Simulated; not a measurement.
# GeH (chair monolayer): band gap by G0W0 on PBE, part 2 of 2

How far does one-shot GW move the PBE gap of GeH (chair monolayer)?

PBE, then G0W0 on it, plane waves, PAW. Known limits of the many-body steps: finite bands, screening cutoff and k mesh; no spin-orbit coupling in G0W0; screening cutoff under 40 eV in some runs.

So far. Step 3 (Bands along the symmetry lines): Over mesh and path the gap is 1.104 eV, direct, at k = Γ. The program's warnings for this run: xc potential rough in thin density.

### Step 4. The quasiparticle correction

G0W0 replaces the xc potential by a self-energy built once from the orbitals of the start. Levels are corrected in the window of bands that the input names, at points of the mesh.

This step: G0W0 on PBE, plane waves, PAW; PAW set soft_1.

The input, input.yaml:

```yaml
crystal:
  lattice:
    - [4.0431653159, 0.0, 0.0]
    - [-2.0215826579, 3.5014838753, 0.0]
    - [0.0, 0.0, 30.9]
  atoms:
    - { symbol: Ge, position: [0.3333333333, 0.6666666667, 0.5119965638] }
    - { symbol: Ge, position: [0.6666666667, 0.3333333333, 0.4880034362] }
    - { symbol: H, position: [0.3333333333, 0.6666666667, 0.5621445793] }
    - { symbol: H, position: [0.6666666667, 0.3333333333, 0.4378554207] }
  periodic: [true, true, false]
kpoints:
  mp_grid: { grid: [3, 3, 1] }
hamiltonian:
  xc: pbe
  pseudopotentials: { kind: paw, paw: { folder: soft_1 } }
scf:
  occupations: { method: fixed }
  convergence: { dr2_threshold: 1.0e-10 }
gw:
  n_empty_bands: 351
  ecut_chi: 50.0
  qp_bands: [v2, c2]
  qp_kpoints: band_edges
  screening: { model: contour_deformation }
```

Started as:

```bash
$ dft run input.yaml --threads 4 --pin off --max-ram 17510MiB --backend cpu --events-out ev --progress --plain --runs-dir out
```

Numbers of over 12 decimals in the logs are rounded to 6 here.

Output:

```text
[...]
Crystal: 4 atoms, lattice volume = 437.454 Å³
Basis set: ecut = 420 eV, 8575 PW (Γ)
Bands: 19, of which v1, the nominal top of the filled ones, is band 15 counted from 1 (14 counted from 0)
Symmetry: 12 space group operations
[...]
k-points: 3 of 9
[...]
SCF iter   1: F=—  HF=-8621.480678 eV  |F-HF|=—  |Δ(HF+E_count)|=         —  Δρ=2.26e-2  dr2=1.92e0  ethr=3.10e-3  ⟨swp⟩=6.3  Hψ=271  notcnv=0  defer=3
[...]
SCF iter   9: F=-8620.936035 eV  HF=-8620.936035 eV  |F-HF|=1.09e-11  |Δ(HF+E_count)|=   1.88e-9  Δρ=6.91e-8  dr2=1.99e-11  ethr=1.00e-12  ⟨swp⟩=11.0  Hψ=300  notcnv=0
SCF 1 converged in 9 iterations: F = -8620.936035 eV  dr2 = 1.99e-11
[...]
G₀W₀ screening: q 1/3
[... further progress lines ...]
[...]
SCF converged after 9 iterations
Free energy (F): -8620.936035 eV
[...]
Internal energy: -8620.936035 eV  (E = F + TS)
E sigma→0 (E₀):  -8620.936035 eV
Fermi energy:    -4.802616 eV
[...]
--- Band table (eV) ---
  k-point 0: bands = [... 11 lower, -11.0580, -7.3352, -4.8026, -4.8026, -3.7236, -1.0820, -0.6683, -0.6683]
  k-point 1: bands = [... 11 lower, -11.6614, -8.2742, -7.4765, -6.0460, -2.7267, -0.6316 (-0.6315°), -0.2347, 0.7345]
  k-point 2: bands = [... 11 lower, -13.2323, -8.0609, -7.8940, -7.8940, -0.5058, -0.2809, -0.2809, 2.0233]
  ° read free of the cell's end (the report's vacuum.weakly_bound_levels)
--- G₀W₀: contour deformation, 6 samples at zero and on the imaginary axis and 1 off it, 9 q-points, 351 empty bands' worth ---
  eigenvalues of the whole cell's RPA ε∞ on this k-mesh (on a slab, of 1 + 4πα/V) = 1.1160, 12.4326, 12.4326; static W/v taken at q = 0 is 0.344840
  gw.qp_kpoints: band_edges: 2 of 3 stored k-points solved, in 1 pass; an edge of the gap read off the rows below is read off those points alone
    valence top: of the k-points left out ik 2 came nearest to being solved in a further pass, in band 14 (counted from 1, as in the quasiparticle table): it holds the edge there only if its correction is more favourable than any solved in that band by at least 3.091 eV; those differ by 0.344 eV
    conduction bottom: of the k-points left out ik 2 came nearest to being solved in a further pass, in band 16 (counted from 1, as in the quasiparticle table): it holds the edge there only if its correction is more favourable than any solved in that band by at least 2.947 eV; those differ by 0.271 eV
    ik  band        ε_KS         Σx   Σc(E_QP)       V_xc       Z   E_QP_lin       E_QP  E_QP is
     0    14     -4.8026   -15.9138     1.8590   -13.9016  0.6805    -4.9573    -4.9558  root
     0    15     -4.8026   -15.9138     1.8590   -13.9016  0.6805    -4.9573    -4.9558  root
     0    16     -3.7236    -9.6294    -3.7803   -13.9437  0.6855    -3.1660    -3.1895  root
     0    17     -1.0820    -3.2046    -2.6868    -6.0481  0.7368    -0.9236    -0.9252  root
     1    14     -7.4765   -16.1348     2.9810   -12.6572  0.6623    -7.9940    -7.9732  root
     1    15     -6.0460   -15.4134     2.1208   -13.0719  0.6703    -6.2699    -6.2667  root
     1    16     -2.7267    -7.3909    -3.8219   -11.4765  0.6876    -2.4582    -2.4632  root
     1    17     -0.6316    -4.6091    -3.5716    -8.3877  0.6868    -0.4259    -0.4246  root
```

Run time: 6.4 s. Hardware: 4 threads of AMD EPYC 9R45, shared host; peak memory 1.8 GiB; 23 s of CPU time.

Numbers from this step:

```yaml
bands_summed: 366
plane_waves_in_the_screening_matrix: 365
q_points_in_the_mesh: 9
g0w0_gap_over_the_corrected_points: 1.766 eV
k_of_the_valence_top: 0, 0, 0
k_of_the_conduction_bottom: 0, 0, 0
starting_gap_on_the_mesh: 1.079 eV
z_at_the_valence_top: 0.6805
z_at_the_conduction_bottom: 0.6855
least_direct_g0w0_gap_over_the_corrected_points: 1.766 eV
```

Over 2 of 3 irreducible mesh points the G0W0 gap is 1.766 eV, direct, at k = Γ. The PBE gap of this run on the mesh is 1.079 eV. The two states that bound the G0W0 gap lie that far apart at the start, so the correction of the gap is 1.766 − 1.079 = +0.687 eV. The start of this run differs from the step before in mesh (6×6×1 and 3×3×1).

Labels follow the order of the start: v1 is the top filled band, c1 the lowest empty one; levels that stay degenerate share a row, the window can cut a multiplet, doubted levels are not marked in this list, bands outside the window were not corrected, and the list may be a part of the corrected levels. Levels before and after the correction, in eV, zero at the valence-band top of each column:

|  | conduction bottom | valence top |
| --- | --- | --- |
| Kohn-Sham | 1.08 | 0.00 |
| G0W0 | 1.77 | 0.00 |

```csv
,level,occupation,energy (eV)
Kohn-Sham,Γ v2-v1,2,0.000
Kohn-Sham,Γ c1,0,1.079
Kohn-Sham,Γ c2,0,3.721
G0W0,Γ v2-v1,2,0.000
G0W0,Γ c1,0,1.766
G0W0,Γ c2,0,4.031
```

The parts of the quasiparticle energy for the two states that bound the G0W0 gap, in eV on the run's own scale (QP = start + Σx + Σc − Vxc, with Σc at the quasiparticle energy):

```csv
edge,k,band,start,Σx,Σc,Vxc,Z,QP
valence top,Γ,14,−4.803,−15.914,1.859,−13.902,0.680,−4.956
conduction bottom,Γ,16,−3.724,−9.629,−3.780,−13.944,0.685,−3.189
```

### Step 5. Spin-orbit coupling in PBE

This run has two-component orbitals with spin-orbit coupling.

This step: DFT, PBE with spin-orbit coupling, plane waves, PAW; PAW set soft_1.

The input, input.yaml:

```yaml
crystal:
  lattice:
    - [4.0431653159, 0.0, 0.0]
    - [-2.0215826579, 3.5014838753, 0.0]
    - [0.0, 0.0, 30.9]
  atoms:
    - { symbol: Ge, position: [0.3333333333, 0.6666666667, 0.5119965638] }
    - { symbol: Ge, position: [0.6666666667, 0.3333333333, 0.4880034362] }
    - { symbol: H, position: [0.3333333333, 0.6666666667, 0.5621445793] }
    - { symbol: H, position: [0.6666666667, 0.3333333333, 0.4378554207] }
  periodic: [true, true, false]
kpoints:
  mp_grid: { grid: [6, 6, 1] }
  band_path:
    path: [[0.0, 0.0, 0.0], [0.5, 0.0, 0.0], [0.3333333333, 0.3333333333, 0.0]]
    npoints: 1
hamiltonian:
  xc: pbe
  pseudopotentials: { kind: paw_fr, paw: { folder: soft_1 } }
scf:
  occupations: { method: fermi_dirac, width: 0.02 }
  n_extra_bands: 10
magnetization:
  noncollinear: true
  spin_orbit: true
output:
  eigenvalues: true
  forces: true
  stress: true
```

Output:

```text
[...]
non-collinear run that drives no moment, with spin-orbit: no starting moment large enough to seed its density (crystal.atoms[].spin), no starting occupations that ask for one, no magnetisation constraint and no magnetic field, so the semilocal B_xc is pinned to zero
Crystal: 4 atoms, lattice volume = 437.454 Å³
Basis set: ecut = 420 eV, 8575 PW (Γ), exchange–correlation on 60×60×432 points (8 copies of the dense FFT grid, shifted against one another)
Bands: 40, of which v1, the nominal top of the filled ones, is band 30 counted from 1 (29 counted from 0)
Symmetry: 12 space group operations + 12 with time reversal
[...]
k-points: 7 of 36
Projection manifold: j_resolved (fully-relativistic pseudo-atomic orbitals)
[...]
SCF iter   1: F=—  HF=-8622.024007 eV  |F-HF|=—  |Δ(HF+E_count)|=         —  Δρ=2.22e-2  dr2=1.82e0  dr2_m=0.00e0 (ungated)  ethr=3.10e-3  |M|=0.00e0 ∫|m|=0.00e0 μB  |m|>n=0.0e0 m-floor=0.0e0 τ_xc=0.0e0  β_m=0.30  ⟨swp⟩=13.0  Hψ=925  notcnv=0  defer=2
[...]
SCF iter   7: F=-8621.498322 eV  HF=-8621.498322 eV  |F-HF|=9.80e-8  |Δ(HF+E_count)|=   2.07e-7  Δρ=4.71e-6  dr2=8.02e-8  dr2_m=0.00e0 (ungated)  ethr=3.33e-10  |M|=0.00e0 ∫|m|=0.00e0 μB  |m|>n=0.0e0 m-floor=0.0e0 τ_xc=0.0e0  ⟨swp⟩=23.9  Hψ=1054  notcnv=0
SCF 1 converged in 7 iterations: F = -8621.498322 eV  dr2 = 8.02e-8
[...]
SCF converged after 7 iterations
Magnetization: |M| = 0.0000 μB,  M = (+0.0000, +0.0000, +0.0000) μB
Absolute magnetization: 0.0000 μB (∫|m|)
  site 0: m = (+0.0000, +0.0000, +0.0000) μB, |m| = 0.0000 μB  (R = 0.64 Å)
  site 1: m = (+0.0000, +0.0000, +0.0000) μB, |m| = 0.0000 μB  (R = 0.64 Å)
  site 2: m = (+0.0000, +0.0000, +0.0000) μB, |m| = 0.0000 μB  (R = 0.64 Å)
  site 3: m = (+0.0000, +0.0000, +0.0000) μB, |m| = 0.0000 μB  (R = 0.64 Å)
Free energy (F): -8621.498322 eV
[...]
Internal energy: -8621.498322 eV  (E = F + TS)
E sigma→0 (E₀):  -8621.498322 eV
Fermi energy:    -4.284632 eV
[...]
--- Forces (eV/Å), atoms counted from 1 ---
  atom   1  Ge    -0.00000000     0.00000000     0.00788402
  atom   2  Ge     0.00000000    -0.00000000    -0.00788402
  atom   3  H      0.00000000     0.00000000     0.01577836
  atom   4  H     -0.00000000    -0.00000000    -0.01577836
  max |Σ_I F_I| component: 3.61e-20 eV/Å
--- 2D stress c σ (N/m, compression-positive) ---
        0.404332       0.000000       0.000000
        0.000000       0.404332       0.000000
        0.000000       0.000000       0.000000
  P = ½ c Tr σ = 0.4043 N/m
--- Band table (eV; the first three rows and the last of 7) ---
  k-point 0: bands = [... 26 lower, -4.9789, -4.9789, -4.7899, -4.7899, -3.7794, -3.7794, -1.1145 (-1.1145°), -1.1145 (-1.1145°), ... 6 higher]
  k-point 1: bands = [... 26 lower, -6.8982, -6.8982, -5.4028, -5.4028, -2.4416, -2.4416, -0.8720 (-0.8720°), -0.8720 (-0.8720°), ... 6 higher]
  k-point 2: bands = [... 26 lower, -7.5342, -7.5342, -6.1225, -6.1225, -2.7959, -2.7959, -0.6766, -0.6766, ... 6 higher]
  k-point 6: bands = [... 26 lower, -7.9628, -7.9628, -7.9287, -7.9287, -0.5605, -0.5605, -0.3408, -0.3408, ... 6 higher]
  ° read free of the cell's end (the report's vacuum.weakly_bound_levels)
```

It took 3.9 s on 4 threads; peak memory 1.5 GiB; 15 s of CPU time.

Numbers from this step:

```yaml
gap: 1.010 eV
valence_top_at: Γ
conduction_bottom_at: Γ
least_direct_gap: 1.010 eV
cell_height: 30.90 Å
thickness_between_outer_atoms: 3.841 Å
ionisation_potential_top_face: 4.790 eV
electron_affinity_top_face: 3.779 eV
```

Over mesh and listed points the gap is 1.010 eV, direct, at k = Γ. PBE+SOC against PBE: 1.010 − 1.104 = −0.094 eV, with the same mesh, set of files (read in its fully relativistic form for the spin-orbit run) and cutoff, and both edges at the same k points. The spin-orbit run sees mesh and listed points alone, so its gap is an upper bound: the coupling can move an edge off these points, and the change over the zone, its sign included where it is small, is not known.

### Step 6. The runs together

Each gap is the least one over the points named; times are wall times on shared hosts, not benchmarks. A G0W0 time includes the run's own self-consistent start. Runs with listed points see these and the mesh alone, so an edge that moves elsewhere is missed. Rows marked * are further runs, not shown as steps, whose inputs differ from the G0W0 step on the same start in the columns given; solver thresholds can differ too.

| level | mesh | files, cutoff | bands summed, screening | points | gap (eV) | valence top | conduction bottom | least direct gap (eV) | time |
| --- | --- | --- | --- | --- | --- | --- | --- | --- | --- |
| PBE | 6×6×1 | soft_1 PAW, 420 eV | - | mesh and path | 1.104 | Γ | Γ | 1.104 | 1.2 s |
| PBE+SOC | 6×6×1 | soft_1 PAW, 420 eV | - | mesh and listed points | 1.010 | Γ | Γ | 1.010 | 3.9 s |
| G0W0@PBE* | 3×3×1 | soft_1 PAW, 420 eV | 162, 28 eV | 2 of 3 irreducible mesh points | 1.624 | Γ | Γ | 1.624 | 2.5 s |
| G0W0@PBE | 3×3×1 | soft_1 PAW, 420 eV | 366, 50 eV | 2 of 3 irreducible mesh points | 1.766 | Γ | Γ | 1.766 | 6.4 s |

### Step 7. Outcome

```yaml
pbe_gap_over_mesh_and_path: 1.104 eV, direct, at k = Γ
g0w0_pbe_gap_over_2_of_3_irreducible_mesh_points: 1.766 eV, direct, at k = Γ
pbe_soc_gap_over_mesh_and_listed_points: 1.010 eV
gw_settings: 3×3×1 mesh, 351 empty bands, screening to 50 eV, PAW set soft_1 files
known_limits: finite bands, screening cutoff and k mesh; no spin-orbit coupling in G0W0; screening cutoff under 40 eV in some runs
```

**Reading.** Over 2 of 3 irreducible mesh points the G0W0 gap is 1.766 eV, direct, at k = Γ. The PBE gap of this run on the mesh is 1.079 eV. The two states that bound the G0W0 gap lie that far apart at the start, so the correction of the gap is 1.766 − 1.079 = +0.687 eV. The valence state moves by −4.956 − (−4.803) = −0.153 eV and the conduction state by −3.189 − (−3.724) = +0.535 eV, on the run's own scale; with 162 bands the edge states move by +0.161 and +0.706 eV, so the split between the edges depends on the bands and cutoff. Both edges that PBE shows over mesh and path lie at k points where levels were corrected. Levels at other points were not corrected, so a lower G0W0 gap elsewhere in the zone is not ruled out. From 162 bands and 28 eV to 366 bands and 50 eV the gap moves by 1.766 − 1.624 = +0.142 eV; bands and screening cutoff rise together, so their parts are not told apart. Two runs can't test a law of convergence, so the limit is not known. PBE+SOC against PBE: 1.010 − 1.104 = −0.094 eV, with the same mesh, set of files (read in its fully relativistic form for the spin-orbit run) and cutoff, and both edges at the same k points. The spin-orbit run sees mesh and listed points alone, so its gap is an upper bound: the coupling can move an edge off these points, and the change over the zone, its sign included where it is small, is not known. What spin-orbit coupling does to the G0W0 levels was not computed, so no sum with the G0W0 gap is formed. The G0W0 runs are scalar-relativistic. No pair of G0W0 runs that differ in the mesh alone is shown (3×3×1 is a supercell whose nearest images lie 12 Å apart), so the error from the mesh is not known here. G0W0 is shown with one set of atomic data (soft_1 PAW), so the error from the files is not known here. A screening cutoff under 40 eV is crude: G0W0@PBE with 162 bands at 28 eV.

[Paths, hosts, dates, memory and timing lines, banners, echoed tables and standing remarks are left out of the program output.]

[Logs are printed without paths, hosts, clocks, repeated set-up lines and the standing remarks that a program may print on its own settings, such as how far it seeks lower states.]

[Runs of the session that timed out or met a known fault of the program may be left out.]

[Cells called generated may have been cut or substituted from an entry of the Crystallography Open Database or the Materials Project.]

[Hosts, paths, dates, database ids (printed as entryN), source tags and the programs' standing remarks are cut or masked in the printed files.]
